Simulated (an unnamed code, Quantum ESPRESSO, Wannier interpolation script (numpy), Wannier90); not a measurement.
# free-standing triangular Pd monolayer, spacing 3.069 A: Hall conductivities by two programs, part 2 of 2

The same cell of free-standing triangular Pd monolayer, spacing 3.069 A goes through two programs. Which numbers are robust?

unnamed code, and Quantum ESPRESSO with Wannier90; PBEsol, plane waves, spinors with spin–orbit coupling; Wannier interpolation.

So far, Hall conductivity along the spin axis (e²/h): step 4 (sums over the zone) 1.82.

In doubt: a PseudoDojo file used here is known to give poor structures and forces (steps 8, 9), which bears on pressures, cells, forces and phonons.

### Step 8. Wannier90

Level of this step: PBEsol plane-wave DFT on spinors with spin-orbit coupling, PseudoDojo norm-conserving fully relativistic potentials; Wannier functions (Wannier90).

Wannier90 first disentangles the subspace, then fixes the gauge.

The input, w.win:

```
num_wann = 18
num_bands = 81
exclude_bands = 1-8
dis_win_max = 25.78
dis_froz_max = 0.36
dis_num_iter = 200
dis_conv_tol = 1e-7
dis_mix_ratio = 0.8
num_iter = 200
conv_tol = 1e-6
conv_window = 4
num_print_cycles = 50
guiding_centres = true
spinors = true
spn_formatted = true
write_u_matrices = true
begin projections
f=0.000000,0.000000,0.500000:s;p;d
end projections
begin unit_cell_cart
ang
 3.06900000 0.00000000 0.00000000
 -1.53450000 2.65783200 0.00000000
 0.00000000 0.00000000 14.00000000
end unit_cell_cart
begin atoms_frac
Pd 0.00000000 0.00000000 0.50000000
end atoms_frac
mp_grid = 5 5 1
begin kpoints
 0.0000000000 0.0000000000 0.0000000000
 0.0000000000 0.2000000000 0.0000000000
 0.0000000000 0.4000000000 0.0000000000
 ... (the rest of the uniform mesh)
end kpoints
```

On the command line:

```bash
> OMP_NUM_THREADS=1 mpirun -n 4 wannier90.x w > wannier90.out
```

Output:

```text
[excerpt: banners, tables of k-points and intermediate centres left out]
                                    SYSTEM
                                    ------
                              Lattice Vectors (Ang)
                    a_1     3.069000   0.000000   0.000000
                    a_2    -1.534500   2.657832   0.000000
                    a_3     0.000000   0.000000  14.000000
                   Unit Cell Volume:     114.19641  (Ang^3)
                        Reciprocal-Space Vectors (Ang^-1)
                    b_1     2.047307   1.182013  -0.000000
[...]
 All done: wannier90 exiting
```

This step gave:

```yaml
gauge_invariant_spread: 15.94 Å²
diagonal_spread: 0.01241 Å²
off_diagonal_spread: 4.643 Å²
total_spread: 20.60 Å²
```

Interpolated by postw90 (geninterp) along a path through the zone, the model misses the run's bands near the Fermi energy by 8.1 meV r.m.s. (38 meV at most).

### Step 9. Interpolation on dense meshes

The same sums are made on Wannier90's model.

A script takes Wannier90's subspace and gauge as they are, with no iterations of its own, and reads the exact spin matrices. Pairs of states closer than 0.02 eV are damped in the spin and orbital sums (the key broadening serves the optics alone). Meshes are rounded to multiples of the Wannier mesh, and the results are averaged over the point group, which imposes its zeros and equalities. The key l_leaves_out drops the listed p shells from the orbital operator. The cell holds 14.0 Å along the normal, vacuum included. Logs give S/cm of that cell; tables and results give the sheet's conductance, and components with a current or field along the normal have no meaning. The axis is that of the majority spin, which the programs print as a positive magnetization.

The input, berry.in:

```
seed = w
model = wannier90
reduce_mesh = true
fermi_energy = -2.63600
temperature = 100
threads = 4
electrons = 10
moments = 0.000 -0.000 0.364
meshes = 60 60 1  130 130 1  195 195 1
outer_window = -5.9 25.78
frozen_window = -5.9 0.36
l_leaves_out = 2  # p shells of the metals
broadening = 0.2
plane = -0.5 -0.5 -0.0  1 0 0  0 1 0
plane_points = 61
node_window = 0.2
node_mesh = 14
```

On the command line:

```bash
> python berry.py berry.in
```

Output:

```text
Wannier interpolation of Berry-phase quantities

 bands 81, functions 18, k-points 25 (5 5 1), neighbours 8
 states in the outer window: 70 to 80; frozen: 10 to 14
 subspace: Omega_I = 15.9423 A^2 [...]; least singular value of the projections 2.24e-01; [...]; share on the trial orbitals 0.9914
 total spread 20.5978 A^2
   n      centre (A)                     spread (A^2)
   1    0.4044   -0.3122    6.4409     1.3293
   2   -0.3068   -0.1115    7.7808     1.3256
   3   -0.3531   -0.3796    7.5340     1.3328
   4    0.3007    0.1094    6.2099     1.3232
   5    0.5363   -0.0711    7.5283     1.3377
   6    0.6053    0.0401    7.3802     1.3449
[...]
sums are averaged over 24 operations of the point group (12 with time reversal)
 Fermi level of the model for 10 electrons at 100 K: -2.6303 eV (+6 meV from the typed one)
 model ready after 1 s

 anomalous Hall conductivity at the Fermi level (S/cm)
   mesh            T = 0: yz          zx          xy    |  T: yz          zx          xy       seconds   points summed
   60   60    1          0.0         0.0       576.8  |         0.0         0.0       524.5       0.5      3600
  130  130    1          0.0         0.0       466.3  |         0.0         0.0       553.6       0.3      1750
  195  195    1          0.0         0.0       500.5  |         0.0         0.0       522.8       0.5      3675
 mesh 60 60 1: spin Hall z:xy x:yz y:zx      33.8      -0.4      -3.2; orbital       2.2    -228.0    -489.3; Nernst   0.000   0.000   1.397
 mesh 130 130 1: spin Hall z:xy x:yz y:zx      38.3      -0.2      -3.2; orbital      13.5    -227.8    -491.2; Nernst   0.000   0.000   1.657
 mesh 195 195 1: spin Hall z:xy x:yz y:zx      37.0      -0.3      -3.2; orbital      14.0    -227.9    -492.3; Nernst   0.000   0.000   1.572
 largest part removed by the averaging on the shifted mesh 60 60 1 (noise of model and mesh): ahc 0, shc 160, ohc 164

 at the Fermi level, T = 100 K: states below 9.999, density of states 4.890 /eV a cell
 anomalous Nernst conductivity yz zx xy (A/(m K)):     0.000     0.000     1.572
 plasma energies xx yy zz (eV):    2.157    2.157    0.000
 spin moment of the model (muB):    0.000    0.000    0.317
 orbital moment about the atoms (muB):   0.0000   0.0000   0.1296
 spin Hall conductivity ((hbar/e) S/cm); rows current, columns field
   x         0.0        0.0        0.0
             0.0        0.0       -0.3
             0.0        3.2        0.0
   y         0.0        0.0        0.3
             0.0        0.0        0.0
            -3.2        0.0        0.0
   z         0.0       37.0        0.0
           -37.0        0.0        0.0
             0.0        0.0        0.0
 orbital (atom-centred) Hall conductivity ((hbar/e) S/cm); rows current, columns field
   x         0.0        0.0        0.0
             0.0        0.0     -227.9
             0.0      492.3        0.0
   y         0.0        0.0      227.9
             0.0        0.0        0.0
          -492.3        0.0        0.0
   z         0.0       14.0        0.0
           -14.0        0.0        0.0
             0.0        0.0        0.0
[...]
curvature map on 61 x 61 points: largest |Omega| x y z (A^2)        0.5        0.7       89.3

 touching points of neighbouring bands within 0.2 eV: 2 found (0 s; the search isn't exhaustive)
    k (fractional)              lower band  E-EF (eV)  Chern number
  -0.2922   0.3534   0.0000        9      -0.106 line or unresolved
   0.0407   0.2945   0.0000        9      -0.090 line or unresolved

 done after 3 s
```

Wall time 3.3 s (4 threads); peak memory 0.16 GiB; 7.4 s of CPU time.

The model follows the run's bands within 1.5 eV of the Fermi energy to 8.1 meV r.m.s. and 38 meV at worst, inside the 50 and 400 meV that were set as limits.

On the meshes from coarse to fine the Hall conductance at 100 K reads 1.895, 2.000 and 1.889 e²/h. The last step changes it by about 6 %.

On the meshes from coarse to fine the spin Hall component z:xy at 100 K reads 0.122, 0.138 and 0.134 (hbar/e) e²/h. The last step changes it by about 4 %.

### Step 10. The two chains compared

Potentials: norm-conserving in the unnamed code, norm-conserving in Quantum ESPRESSO (the same PseudoDojo files). Cutoffs 890 and 952.4 eV, self-consistent meshes 8×8×1 and 8×8×1, smearing 0.05 and 0.05 eV.

```csv
quantity,unnamed code,Quantum ESPRESSO
"Hall conductivity, xy (e²/h)",1.819,1.889
"Nernst conductivity, xy (nA/K)",1.599,2.201
spin Hall conductivity ((hbar/e) e²/h),0.116,0.134
"miss along the path near the Fermi energy, r.m.s. (eV)",0.009144,0.0081
```

The runs together. Table of anomalous Hall conductivity by shift of the Fermi energy, zero at the neutral filling:

```csv
shift of the Fermi energy (eV),unnamed code (e²/h),Quantum ESPRESSO (e²/h)
-1.50,-1.50,-1.45
-1.35,-0.511,-0.781
-1.20,0.564,0.776
-1.05,0.124,0.042
-0.95,-0.662,-0.283
-0.80,0.472,0.863
-0.65,-0.818,-0.795
-0.50,0.442,0.362
-0.35,0.733,0.574
-0.20,0.802,1.06
-0.05,2.32,2.37
0.00,1.82,1.89
0.05,1.07,1.08
0.20,0.097,0.102
0.35,0.064,0.07
0.50,0.053,0.058
0.65,0.044,0.048
0.80,0.036,0.04
0.95,0.03,0.034
1.05,0.027,0.03
1.20,0.022,0.026
1.35,0.018,0.022
1.50,0.017,0.019
```

### Step 11. A check by hand

The log gives 522.8 S/cm for a cell 14.00 Å high. A sheet's conductance is that value times the height: 522.8 S/cm × 14.00×10⁻⁸ cm = 7.319×10⁻⁵ S. One quantum is e²/h = 3.874×10⁻⁵ S, so the sheet carries 1.889 e²/h, whatever the vacuum.

### Step 12. Summary of results

| Property | Result |
| --- | --- |
| Hall conductivity, xy, the unnamed code | 1.819 e²/h |
| Hall conductivity, xy, Quantum ESPRESSO | 1.889 e²/h |
| spin Hall conductivity, the unnamed code | 0.116 (hbar/e) e²/h |
| spin Hall conductivity, Quantum ESPRESSO | 0.134 (hbar/e) e²/h |

What this shows: The Hall conductivities, 1.82 and 1.89, differ by 3.7 % of the larger, which lies inside the last mesh step of the sums (0.11), so no difference between the programs is shown. The spin Hall conductivities, 0.116 and 0.134, differ by 13 % of the larger. A shift of the Fermi energy by ±0.1 eV moves the largest component of the unnamed-code model between 0.506 and 2.67 e²/h, so doping, disorder or another functional can change it much. Leaving out the off-diagonal position elements (the tight-binding limit) moves the Hall vector by 4.8 %. In doubt for Quantum ESPRESSO: the spin Hall value (on the coarsest mesh the averaging over the point group removed a part that isn't small against it). Over the scan the two curves (xy) lie furthest apart at a shift of -1.00 eV (-0.859 against -0.099), which is 28 % of the larger curve's peak. Both models are summed by one script on like meshes, so this tests the states and the Wannier functions, not the sum. The spin operators differ too: projected for the unnamed code, exact for Quantum ESPRESSO. The self-consistent runs give net moments of 0.37 and 0.37 μB a cell. In the results only the spin Hall component with the spin along the moments is given; where spin–orbit splittings are small, it also hangs on the damping of close pairs (0.02 eV here). Only the intrinsic part is computed; wherever there are carriers, scattering adds side-jump and skew parts of either sign. The typed magnetic state was kept; it was not shown to be the lowest, and a real sample may order otherwise. The atoms were not relaxed.

[Logs and program files are shortened in this print: banners, set-up blocks, solver, clock and traceback lines can be left out without a mark of their own.]

[Logs are printed without paths, hosts, clocks, repeated set-up lines and the standing remarks that a program may print on its own settings, such as how far it seeks lower states.]

[Hosts, paths, dates, database ids (printed as entryN), source tags and the programs' standing remarks are cut or masked in the printed files.]

[Where a cell is said to come from a database of computed structures, the database is the Materials Project.]

[Lattice constants of own cells that a recipe calls measured were typed without a cited source.]

[This study's Quantum ESPRESSO runs used version 7.5.]
